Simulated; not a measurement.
# CaZnCu in the AlB2 type: electron–phonon coupling and resistivity

Aim: how strongly do electrons couple to phonons in CaZnCu in the AlB2 type, and what resistivity does that give?

Main program and level: unnamed code; DFT PBE, scalar-relativistic, plane waves, PAW; PAW set soft_1.

The structure was built from a prototype and need not be the compound's stable phase.

## (1) The structure

The structure is hexagonal, space group P-6m2 (No. 187). The conventional cell has a = 4.260 Å, b = 4.260 Å, c = 4.473 Å, α = 90.00°, β = 90.00°, γ = 120.00°. Ca has 6 Cu at 3.32 Å and 6 Zn at 3.32 Å nearest. Nearest to Zn lie 3 Cu at 2.46 Å and 6 Ca at 3.32 Å. Nearest to Cu lie 3 Zn at 2.46 Å and 6 Ca at 3.32 Å. Farther neighbours are not listed.

As a file:

```cif
data_structure
_symmetry_space_group_name_H-M 'P 1'
_symmetry_Int_Tables_number 1
_cell_length_a 4.2605
_cell_length_b 4.2605
_cell_length_c 4.4735
_cell_angle_alpha 90.000
_cell_angle_beta 90.000
_cell_angle_gamma 120.000
_cell_volume 70.32
loop_
_atom_site_label
_atom_site_type_symbol
_atom_site_fract_x
_atom_site_fract_y
_atom_site_fract_z
_atom_site_occupancy
Ca1 Ca 0.00000 0.00000 0.00000 1
Zn2 Zn 0.33333 0.66667 0.50000 1
Cu3 Cu 0.66667 0.33333 0.50000 1
```

## (2) Relaxation

The structure is brought to rest under this functional.

input.yaml

```yaml
crystal:
  lattice:
    - [4.26048, 0.0, 0.0]
    - [-2.13024, 3.68968, 0.0]
    - [0.0, 0.0, 4.4735]
  atoms:
    - { symbol: Ca, position: [0.0, 0.0, 0.0] }
    - { symbol: Zn, position: [0.33333333, 0.66666667, 0.5] }
    - { symbol: Cu, position: [0.66666667, 0.33333333, 0.5] }
kpoints:
  mp_grid: { grid: [9, 9, 8] }
hamiltonian:
  xc: pbe
  pseudopotentials: { kind: paw, paw: { folder: soft_1 } }
scf:
  occupations: { method: gaussian, width: 0.1 }
output:
  forces: true
  stress: true
  eigenvalues: true
relax:
  adjacent_minimum: "off"
  f_tol: 0.005
  max_steps: 80
  cell: { stress_tol: 0.05 }
```

Command:

```sh
$ dft run input.yaml --threads 4 --pin off --max-ram 12288MiB --backend cpu --events-out ev --progress --plain --runs-dir out
```

Numbers of over 12 decimals in the logs are rounded to 6 here.

The log of the run:

```text
Engine: dft, aarch64-unknown-linux-gnu
Pseudopotentials: kind: paw
Pseudopotential: Ca, paw, valence charge 10, recommended cutoff 420 eV (normal), soft_1/Ca.paw
Pseudopotential: Zn, paw, valence charge 12, recommended cutoff 420 eV (normal), soft_1/Zn.paw
Pseudopotential: Cu, paw, valence charge 19, recommended cutoff 420 eV (normal), soft_1/Cu.paw
Functional definition: PBE
  parameter kappa = 0.804
  parameter beta = 0.066725
  exchange = pbe_x(kappa = kappa, mu = beta*pi^2/3)
  correlation = pbe_c(beta = beta)
Crystal: 3 atoms, lattice volume = 70.323 Å³
Basis set: ecut = 420 eV, 1413 PW (Γ), exchange–correlation on 60×60×60 points (8 copies of the dense FFT grid, shifted against one another)
Bands: 25, of which v1, the nominal top of the filled ones, is band 21 counted from 1 (20 counted from 0)
Symmetry: 12 space group operations
Space group: P-6m2 (ITA 187), of the structure as read, at distance tolerance 4.1e-5 Å
k-points: 60 of 648 (time reversal used)
Non-local potential: Ca, projectors of the file, l = 0: 3, l = 1: 2, l = 2: 2
Non-local potential: Zn, projectors of the file, l = 0: 2, l = 1: 2, l = 2: 3, l = 3: 1
Non-local potential: Cu, projectors of the file, l = 0: 3, l = 1: 2, l = 2: 3, l = 3: 1
PAW form: soft (Blöchl's): semilocal exchange-correlation on the pseudo side does not see the compensation charge
PAW one-centre angular grid: Ca, 110 points (default); XC on 64 Gauss nodes
PAW one-centre angular grid: Zn, 590 points (default); XC on 64 Gauss nodes
PAW one-centre angular grid: Cu, 590 points (default); XC on 64 Gauss nodes
Initial density: superposition of atomic densities (chi_scale 0.1, normalization cell, long waves kept (reshape's long-wave potential 0.00 eV rms))
Initial wavefunctions: pseudopotential atomic-orbital guess
Functional: x = pbe(κ = 0.804, μ = 0.219515), c = pbe(β = 0.066725)
SCF iter   1: F=—  HF=-11773.162256 eV  |F-HF|=—  |Δ(HF+E_count)|=         —  Δρ=7.78e-1  dr2=3.94e2  ethr=3.10e-3  ⟨swp⟩=7.0  Hψ=7565  notcnv=0
preconditioner: auto → Kerker (q_TF=auto, 2.494 Å⁻¹)  [metal: Δε(μ)=0.004 eV  Ē_g=4.682 eV  σ=0.100 eV  W_gap=0.02  n_scr=20 (ndim 8)  ℏωp=22.1 eV  f_vac=0.000  D(μ)=13.22/eV (n_scr^D=224)]
SCF iter   2: F=—  HF=-11763.278799 eV  |F-HF|=—  |Δ(HF+E_count)|=    9.88e0  Δρ=2.39e-1  dr2=3.18e1  ethr=3.10e-3  ⟨swp⟩=4.1  Hψ=3599  notcnv=0  defer=2
SCF iter   3: F=—  HF=-11761.876386 eV  |F-HF|=—  |Δ(HF+E_count)|=    1.40e0  Δρ=1.25e-1  dr2=9.46e0  ethr=3.10e-3  ⟨swp⟩=2.6  Hψ=3234  notcnv=0  defer=21
SCF iter   4: F=—  HF=-11761.861391 eV  |F-HF|=—  |Δ(HF+E_count)|=   1.50e-2  Δρ=6.35e-2  dr2=2.87e0  ethr=3.10e-3  ⟨swp⟩=2.6  Hψ=3161  notcnv=0  defer=23
SCF iter   5: F=—  HF=-11761.759386 eV  |F-HF|=—  |Δ(HF+E_count)|=   1.02e-1  Δρ=4.03e-2  dr2=1.21e0  ethr=3.10e-3  ⟨swp⟩=2.1  Hψ=2470  notcnv=0  defer=23
SCF iter   6: F=—  HF=-11761.661850 eV  |F-HF|=—  |Δ(HF+E_count)|=   9.75e-2  Δρ=2.41e-2  dr2=5.05e-1  ethr=2.96e-3  ⟨swp⟩=1.5  Hψ=2025  notcnv=0  defer=23
SCF iter   7: F=—  HF=-11761.603437 eV  |F-HF|=—  |Δ(HF+E_count)|=   5.84e-2  Δρ=1.38e-2  dr2=1.62e-1  ethr=1.23e-3  ⟨swp⟩=2.1  Hψ=1721  notcnv=0  defer=23
SCF iter   8: F=—  HF=-11761.580251 eV  |F-HF|=—  |Δ(HF+E_count)|=   2.32e-2  Δρ=6.88e-3  dr2=3.51e-2  ethr=3.95e-4  ⟨swp⟩=1.8  Hψ=2060  notcnv=0  defer=22
SCF iter   9: F=—  HF=-11761.575593 eV  |F-HF|=—  |Δ(HF+E_count)|=   4.66e-3  Δρ=3.93e-3  dr2=1.15e-2  ethr=8.57e-5  ⟨swp⟩=1.3  Hψ=1556  notcnv=0  defer=22
SCF iter  10: F=—  HF=-11761.573537 eV  |F-HF|=—  |Δ(HF+E_count)|=   2.06e-3  Δρ=3.50e-4  dr2=9.30e-5  ethr=2.80e-5  ⟨swp⟩=2.0  Hψ=1926  notcnv=0  defer=22
SCF iter  11: F=—  HF=-11761.573526 eV  |F-HF|=—  |Δ(HF+E_count)|=   1.10e-5  Δρ=1.06e-4  dr2=7.64e-6  ethr=2.27e-7  ⟨swp⟩=2.1  Hψ=2327  notcnv=0  defer=22
SCF iter  12: F=—  HF=-11761.573525 eV  |F-HF|=—  |Δ(HF+E_count)|=   6.88e-7  Δρ=5.13e-5  dr2=1.49e-6  ethr=1.86e-8  ⟨swp⟩=2.0  Hψ=2649  notcnv=0  defer=22
SCF iter  13: F=—  HF=-11761.573526 eV  |F-HF|=—  |Δ(HF+E_count)|=   3.12e-7  Δρ=3.66e-5  dr2=7.64e-7  ethr=3.62e-9  ⟨swp⟩=2.0  Hψ=2225  notcnv=0  defer=22
SCF iter  14: F=—  HF=-11761.573526 eV  |F-HF|=—  |Δ(HF+E_count)|=   7.82e-8  Δρ=1.28e-5  dr2=1.13e-7  ethr=1.86e-9  ⟨swp⟩=2.8  Hψ=2255  notcnv=0  defer=22
SCF iter  15: F=-11761.573526 eV  HF=-11761.573526 eV  |F-HF|=4.48e-9  |Δ(HF+E_count)|=   1.85e-8  Δρ=2.53e-6  dr2=6.64e-9  ethr=2.44e-10  ⟨swp⟩=6.6  Hψ=5796  notcnv=0
the search or the solves at the SCF's close seem to have found levels that the self-consistency loop had missed (the run counts 1). By its estimate they hold under 1e-12 electrons; where the run keeps them, the occupations were computed again with them
SCF 1 converged in 15 iterations: F = -11761.573526 eV  dr2 = 6.64e-9
  greatest PAW one-centre occupation: 1.000 electrons in one spin orbital (limit 2), on the Cu atom at site 2 (counted from 0), in its partial waves of l = 0
relax step   1: F+E_penalty+E_count = -11761.57352558 eV  Δ(F+E_penalty+E_count) = +0.000e0 eV  max|allowed force component| = 1.141e-16 eV/Å  Δτ_max = 0.0000 Å  P = -2.696 GPa  Ω = 70.323 Å³  (15 SCF iters, dr2 threshold 1.00e-7 eV, accepted)
Crystal: 3 atoms, lattice volume = 66.451 Å³
Basis set: ecut = 420 eV, 1317 PW (Γ), exchange–correlation on 60×60×60 points (8 copies of the dense FFT grid, shifted against one another)
Initial density: handed on by an earlier stage of this run
Initial wavefunctions: those handed on with the density
iter 1 solved again at ethr=4.20e-4 eV; its pass at ethr=3.10e-3 eV (dr2=1.72e-1 eV) is discarded
SCF iter   1: F=—  HF=-11761.682774 eV  |F-HF|=—  |Δ(HF+E_count)|=         —  Δρ=1.73e-2  dr2=1.74e-1  ethr=4.20e-4  ⟨swp⟩=1.0  Hψ=7945  notcnv=0
preconditioner: auto → Kerker (q_TF=auto, 2.517 Å⁻¹)  [metal: Δε(μ)=0.023 eV  Ē_g=10.271 eV  σ=0.100 eV  W_gap=0.13  n_scr=20 (ndim 8)  ℏωp=25.4 eV  f_vac=0.000  D(μ)=1.71/eV (n_scr^D=8)]
SCF iter   2: F=—  HF=-11761.661393 eV  |F-HF|=—  |Δ(HF+E_count)|=   2.14e-2  Δρ=2.76e-3  dr2=1.17e-2  ethr=4.20e-4  ⟨swp⟩=2.0  Hψ=2106  notcnv=0
SCF iter   3: F=—  HF=-11761.657590 eV  |F-HF|=—  |Δ(HF+E_count)|=   3.80e-3  Δρ=2.43e-3  dr2=8.01e-3  ethr=2.85e-5  ⟨swp⟩=2.0  Hψ=2426  notcnv=0
SCF iter   4: F=—  HF=-11761.656255 eV  |F-HF|=—  |Δ(HF+E_count)|=   1.33e-3  Δρ=9.19e-4  dr2=9.61e-4  ethr=1.95e-5  ⟨swp⟩=2.0  Hψ=1887  notcnv=0
SCF iter   5: F=—  HF=-11761.656606 eV  |F-HF|=—  |Δ(HF+E_count)|=   3.51e-4  Δρ=1.47e-3  dr2=8.04e-4  ethr=2.34e-6  ⟨swp⟩=2.0  Hψ=2464  notcnv=0  defer=4
[...]
SCF iter   7: F=—  HF=-11761.683644 eV  |F-HF|=—  |Δ(HF+E_count)|=   1.42e-5  Δρ=1.04e-4  dr2=5.17e-6  ethr=4.41e-8  ⟨swp⟩=2.3  Hψ=2495  notcnv=0
SCF iter   8: F=—  HF=-11761.683645 eV  |F-HF|=—  |Δ(HF+E_count)|=   4.60e-7  Δρ=2.66e-5  dr2=3.20e-7  ethr=1.26e-8  ⟨swp⟩=2.0  Hψ=2316  notcnv=0
SCF iter   9: F=-11761.683645 eV  HF=-11761.683645 eV  |F-HF|=1.92e-8  |Δ(HF+E_count)|=   1.26e-7  Δρ=6.74e-6  dr2=2.30e-8  ethr=7.32e-10  ⟨swp⟩=7.5  Hψ=7176  notcnv=0
SCF 3 converged in 9 iterations: F = -11761.683645 eV  dr2 = 2.30e-8
relax step   3: F+E_penalty+E_count = -11761.68364479 eV  Δ(F+E_penalty+E_count) = -2.744e-2 eV  max|allowed force component| = 2.968e-17 eV/Å  Δτ_max = 0.0000 Å  P = +0.726 GPa  Ω = 63.260 Å³  energy of the carried Pulay correction = +1.971e-3 eV  (9 SCF iters, dr2 threshold 3.00e-7 eV, accepted)
[...]
relax step   4: F+E_penalty+E_count = -11761.68637899 eV  Δ(F+E_penalty+E_count) = -2.734e-3 eV  max|allowed force component| = 3.257e-17 eV/Å  Δτ_max = 0.0000 Å  P = +0.396 GPa  Ω = 63.521 Å³  energy of the carried Pulay correction = +1.876e-3 eV  (7 SCF iters, dr2 threshold 3.00e-7 eV, accepted)
[...]
relax step   5: F+E_penalty+E_count = -11761.68847599 eV  Δ(F+E_penalty+E_count) = -2.097e-3 eV  max|allowed force component| = 6.765e-17 eV/Å  Δτ_max = 0.0000 Å  P = +0.063 GPa  Ω = 63.639 Å³  energy of the carried Pulay correction = +1.812e-3 eV  (7 SCF iters, dr2 threshold 3.00e-7 eV, accepted)
[...]
relax step   6: F+E_penalty+E_count = -11761.68903954 eV  Δ(F+E_penalty+E_count) = -5.635e-4 eV  max|allowed force component| = 1.434e-16 eV/Å  Δτ_max = 0.0000 Å  P = -0.011 GPa  Ω = 63.538 Å³  energy of the carried Pulay correction = +1.826e-3 eV  (7 SCF iters, dr2 threshold 4.57e-8 eV, accepted)
[...]
relax step   7: F+E_penalty+E_count = -11761.68902164 eV  Δ(F+E_penalty+E_count) = +1.790e-5 eV  max|allowed force component| = 1.539e-16 eV/Å  Δτ_max = 0.0000 Å  P = -0.012 GPa  Ω = 63.345 Å³  energy of the carried Pulay correction = +1.870e-3 eV  (9 SCF iters, dr2 threshold 1.35e-8 eV, rejected (line search))
[...]
relax step   8: F+E_penalty+E_count = -11761.68914840 eV  Δ(F+E_penalty+E_count) = -1.089e-4 eV  max|allowed force component| = 1.246e-16 eV/Å  Δτ_max = 0.0000 Å  P = +0.002 GPa  Ω = 63.436 Å³  energy of the carried Pulay correction = +1.851e-3 eV  (10 SCF iters, accepted)
Basis set: ecut = 420 eV, 1219 PW (Γ), exchange–correlation on 60×60×54 points (8 copies of the dense FFT grid, shifted against one another)
Initial wavefunctions: pseudopotential atomic-orbital guess (no wavefunctions were taken with the density)
iter 1 solved again at ethr=2.98e-6 eV; its pass at ethr=3.10e-3 eV (dr2=1.22e-3 eV) is discarded
SCF iter   1: F=—  HF=-11761.686611 eV  |F-HF|=—  |Δ(HF+E_count)|=         —  Δρ=5.29e-4  dr2=1.34e-5  ethr=2.98e-6  ⟨swp⟩=2.5  Hψ=10145  notcnv=0
preconditioner: auto → Kerker (q_TF=auto, 2.537 Å⁻¹)  [metal: Δε(μ)=0.025 eV  Ē_g=10.507 eV  σ=0.100 eV  W_gap=0.14  n_scr=20 (ndim 8)  ℏωp=26.0 eV  f_vac=0.000  D(μ)=2.23/eV (n_scr^D=20)]
SCF iter   2: F=—  HF=-11761.687382 eV  |F-HF|=—  |Δ(HF+E_count)|=   7.71e-4  Δρ=4.95e-4  dr2=6.46e-5  ethr=3.28e-8  ⟨swp⟩=2.0  Hψ=2732  notcnv=0
SCF iter   3: F=—  HF=-11761.687585 eV  |F-HF|=—  |Δ(HF+E_count)|=   2.03e-4  Δρ=2.84e-4  dr2=2.51e-5  ethr=3.28e-8  ⟨swp⟩=2.0  Hψ=2732  notcnv=0
SCF iter   4: F=—  HF=-11761.687617 eV  |F-HF|=—  |Δ(HF+E_count)|=   3.14e-5  Δρ=1.30e-4  dr2=5.82e-6  ethr=3.28e-8  ⟨swp⟩=2.0  Hψ=2729  notcnv=0
SCF iter   5: F=—  HF=-11761.687612 eV  |F-HF|=—  |Δ(HF+E_count)|=   4.96e-6  Δρ=1.94e-5  dr2=7.86e-8  ethr=1.42e-8  ⟨swp⟩=2.0  Hψ=2189  notcnv=0
SCF iter   6: F=—  HF=-11761.687614 eV  |F-HF|=—  |Δ(HF+E_count)|=   2.28e-6  Δρ=1.10e-5  dr2=2.82e-8  ethr=1.92e-10  ⟨swp⟩=2.0  Hψ=2252  notcnv=0
SCF iter   7: F=—  HF=-11761.687614 eV  |F-HF|=—  |Δ(HF+E_count)|=   1.97e-7  Δρ=1.73e-6  dr2=1.00e-9  ethr=6.88e-11  ⟨swp⟩=2.0  Hψ=2238  notcnv=0
SCF iter   8: F=—  HF=-11761.687614 eV  |F-HF|=—  |Δ(HF+E_count)|=   2.28e-9  Δρ=1.12e-6  dr2=6.04e-10  ethr=2.45e-12  ⟨swp⟩=2.0  Hψ=2107  notcnv=0
SCF iter   9: F=—  HF=-11761.687614 eV  |F-HF|=—  |Δ(HF+E_count)|=  4.91e-11  Δρ=1.95e-7  dr2=3.61e-11  ethr=1.47e-12  ⟨swp⟩=2.0  Hψ=1975  notcnv=0
SCF iter  10: F=-11761.687614 eV  HF=-11761.687614 eV  |F-HF|=1.82e-12  |Δ(HF+E_count)|=  7.28e-12  Δρ=7.76e-8  dr2=3.96e-12  ethr=1.00e-12  ⟨swp⟩=5.0  Hψ=5950  notcnv=0
SCF 9 converged in 10 iterations: F = -11761.687614 eV  dr2 = 3.96e-12
relax step   9: F+E_penalty+E_count = -11761.68761435 eV  Δ(F+E_penalty+E_count) = +1.534e-3 eV  max|allowed force component| = 8.783e-17 eV/Å  Δτ_max = 0.0000 Å  P = -0.014 GPa  Ω = 63.436 Å³  stress off target by 2.72e-2 GPa  SCF on the basis re-selected at this cell (its energy is not comparable with the rows above)  (10 SCF iters)
basis re-selected at this cell: Δ(F+E_penalty+E_count) = +1.534e-3 eV, ΔP = -0.016 GPa vs the last step (what re-selecting the basis moved, of the pressure what is left beyond the Pulay correction that the steps carried, after the strain that the cell walked since its last selection, with what the two solves' SCF thresholds leave and, on support functions, any second-order correction that the steps lacked; it is no measure of the basis error at this ecutwfc). The dense FFT grid was sized anew with the basis: this SCF ran on 30×30×27 points, the steps before it on 30×30×30, so part of this shift can come from that change (see relax.cell in the input reference). [rest of the remark cut]
SCF converged after 10 iterations
Free energy (F): -11761.687614 eV
Harris-Foulkes:  -11761.687614 eV  (|F-HF|=1.82e-12)
Internal energy: -11761.676477 eV  (E = F + TS)
E sigma→0 (E₀):  -11761.682046 eV
Entropy (-TS):   -0.011137 eV (-3.712 meV/atom)
Fermi energy:    8.798421 eV
--- Per-component energies (eV) ---
  E_band       = -614.085498
  E_kinetic    = 663.567178
  E_local      = -8702.083255  (includes V_loc(G=0)·N_el)
  E_nonlocal   = 1798.107375
  E_hartree    = 3580.003929
  E_xc         = -274.369443
  E_vxc        = -297.497818  (∫ρ·V_xc dr)
  E_paw        = -4578.768873  (= ΣΔE_a)
  E_vpaw       = -1236.187752  (= ΣTr[D̂ρ^β])
  E_aug_tail   = 0.000729  (compensation charges beyond the density's cutoff)
  E_ewald      = -4248.134118
  E_smearing   = -0.011137  (= −TS)
  E_closure    = 0.000000  (closes the sum)
  Σ components = -11761.687614   (vs F -11761.687614, Δ=0.00e0)
--- Forces (eV/Å), atoms counted from 1 ---
  atom   1  Ca     0.00000000    -0.00000000    -0.00000000
  atom   2  Zn    -0.00000000    -0.00000000     0.00000000
  atom   3  Cu    -0.00000000     0.00000000    -0.00000000
  max |Σ_I F_I| component: 6.96e-17 eV/Å
--- Stress (GPa, compression-positive) ---
       -0.007386      -0.000000      -0.000000
        0.000000      -0.007386      -0.000000
       -0.000000      -0.000000      -0.027186
  P = ⅓ Tr σ = -0.0140 GPa (-0.140 kbar)
--- Band table (eV; the first three rows and the last of 60) ---
  k-point 0: bands = [... 17 lower, 6.1054, 6.1054, 10.0328, 10.0328, 10.5683, 11.4665, 12.9276, 12.9276]
  k-point 1: bands = [... 17 lower, 6.0911, 6.0911, 9.6995, 10.1913, 10.1913, 11.7617, 12.5426, 12.5426]
  k-point 2: bands = [... 17 lower, 6.0556, 6.0556, 8.2053, 10.6465, 10.6465, 11.9988, 11.9988, 12.3744]
  k-point 59: bands = [... 17 lower, 6.0964, 6.5308, 6.5902, 8.2852, 8.8378, 9.1298, 12.6955, 13.8484]
--- Relaxed structure (8 steps of the walk, 7 accepted, 1 SCFs on fresh bases) ---
  F+E_penalty+E_count = -11761.68761435 eV   max|allowed force component| = 8.783e-17 eV/Å   (the final SCF, on the basis selected at the relaxed cell)
  cell:  # Å, volume = 63.4359 Å³
    - [4.325968, 3.635426709774849e-18, 8.645346139262984e-18]
    - [-2.162984, 3.746398, -4.3226730696314935e-18]
    - [9.077610142115275e-18, 0, 3.914152]
  atoms:
    - { symbol: Ca, position: [0, 0, 0] }
    - { symbol: Zn, position: [0.333333, 0.666667, 0.5] }
    - { symbol: Cu, position: [0.666667, 0.333333, 0.5] }
```

Elapsed: 39 s, on 4 threads of Arm Neoverse V1, shared host; peak memory 0.49 GiB.

The steps of the relaxation:

```tsv
step	energy less that of the first step (eV)	largest force component (eV/Å)	pressure (GPa)	volume (Å³)
1	0.0000	0.0000	-2.70	70.32
2	-0.0827	0.0000	-0.98	66.45
3	-0.1101	0.0000	0.73	63.26
4	-0.1129	0.0000	0.40	63.52
5	-0.1149	0.0000	0.06	63.64
6	-0.1155	0.0000	-0.01	63.54
7	-0.1155	0.0000	-0.01	63.34
8	-0.1156	0.0000	0.00	63.44
9*	-0.1141	0.0000	-0.01	63.44
```

Relaxation steps marked * repeat the geometry before them on a plane-wave basis chosen anew for their cell, so energy and pressure can jump there. Relaxation step 7 was tried and not accepted.

The run keeps the 12 symmetry operations that it works with, so distortions that break them were not tested.

```tsv
cell as run	before	after	change
a (Å)	4.260	4.326	+1.5 %
b (Å)	4.260	4.326	+1.5 %
c (Å)	4.473	3.914	-12.5 %
volume (Å³/atom)	23.44	21.15	-9.8 %
```

The relaxed structure:

```cif
data_structure
_symmetry_space_group_name_H-M 'P 1'
_symmetry_Int_Tables_number 1
_cell_length_a 4.3260
_cell_length_b 4.3260
_cell_length_c 3.9142
_cell_angle_alpha 90.000
_cell_angle_beta 90.000
_cell_angle_gamma 120.000
_cell_volume 63.44
loop_
_atom_site_label
_atom_site_type_symbol
_atom_site_fract_x
_atom_site_fract_y
_atom_site_fract_z
_atom_site_occupancy
Ca1 Ca 0.00000 0.00000 0.00000 1
Zn2 Zn 0.33333 0.66667 0.50000 1
Cu3 Cu 0.66667 0.33333 0.50000 1
```

This step gave:

```
pressure          : -0.01399 GPa
volume per atom   : 21.15 Å³/atom
metallic on mesh  : yes
gap on the k-mesh : 0 eV
```

The largest force is now zero by symmetry and the largest stress component 0.027 GPa.

## (3) Relaxing cell and atoms

The relaxation is repeated from the new cell as a check.

input.yaml, the sections that differ from step 2:

```yaml
crystal:
  lattice:
    - [4.3259677667, 0.0, 0.0]
    - [-2.1629838834, 3.7463979819, 0.0]
    - [0.0, 0.0, 3.9141524384]
  atoms:
    - { symbol: Ca, position: [0.0, 0.0, 0.0] }
    - { symbol: Zn, position: [0.3333333333, 0.6666666667, 0.5] }
    - { symbol: Cu, position: [0.6666666667, 0.3333333333, 0.5] }
# kpoints, hamiltonian, scf, output, relax: as in step 2
```

The log of the run:

```text
[the first part of the log is left out]
  E_vxc        = -297.497811  (∫ρ·V_xc dr)
  E_paw        = -4578.768918  (= ΣΔE_a)
  E_vpaw       = -1236.187762  (= ΣTr[D̂ρ^β])
  E_aug_tail   = 0.000729  (compensation charges beyond the density's cutoff)
  E_ewald      = -4248.134118
  E_smearing   = -0.011137  (= −TS)
  E_closure    = -0.000000  (closes the sum)
  Σ components = -11761.687614   (vs F -11761.687614, Δ=0.00e0)
[...]
--- Stress (GPa, compression-positive) ---
       -0.007379       0.000000       0.000000
        0.000000      -0.007379       0.000000
        0.000000       0.000000      -0.027187
  P = ⅓ Tr σ = -0.0140 GPa (-0.140 kbar)
--- Band table (eV; the first three rows and the last of 60) ---
[...]
--- Relaxed structure (1 steps of the walk, 1 accepted, 1 SCFs on fresh bases) ---
[...]
cell:  # Å, volume = 63.4359 Å³
    - [4.325968, 2.886747371658292e-11, 0.0]
    - [-2.162984, 3.746398, 0.0]
    - [0.0, 0.0, 3.9141524384]
  atoms:
    - { symbol: Ca, position: [0.0, 0.0, 0.0] }
    - { symbol: Zn, position: [0.333333, 0.666667, 0.5] }
    - { symbol: Cu, position: [0.666667, 0.333333, 0.5] }
```

Elapsed: 9.2 s, on 4 threads; peak memory 0.47 GiB.

Little changed from the start: no atom moved by 0.005 Å and no cell edge by 0.1 %.

Numbers from this step:

```yaml
pressure: -0.01398 GPa
```

The largest force is now zero by symmetry and the largest stress component 0.027 GPa.

(Continued in part 2 of 4.)

[Logs are printed without paths, hosts, clocks, repeated set-up lines and the standing remarks that a program may print on its own settings, such as how far it seeks lower states.]

[Hosts, paths, dates, database ids (printed as entryN), source tags and the programs' standing remarks are cut or masked in the printed files.]
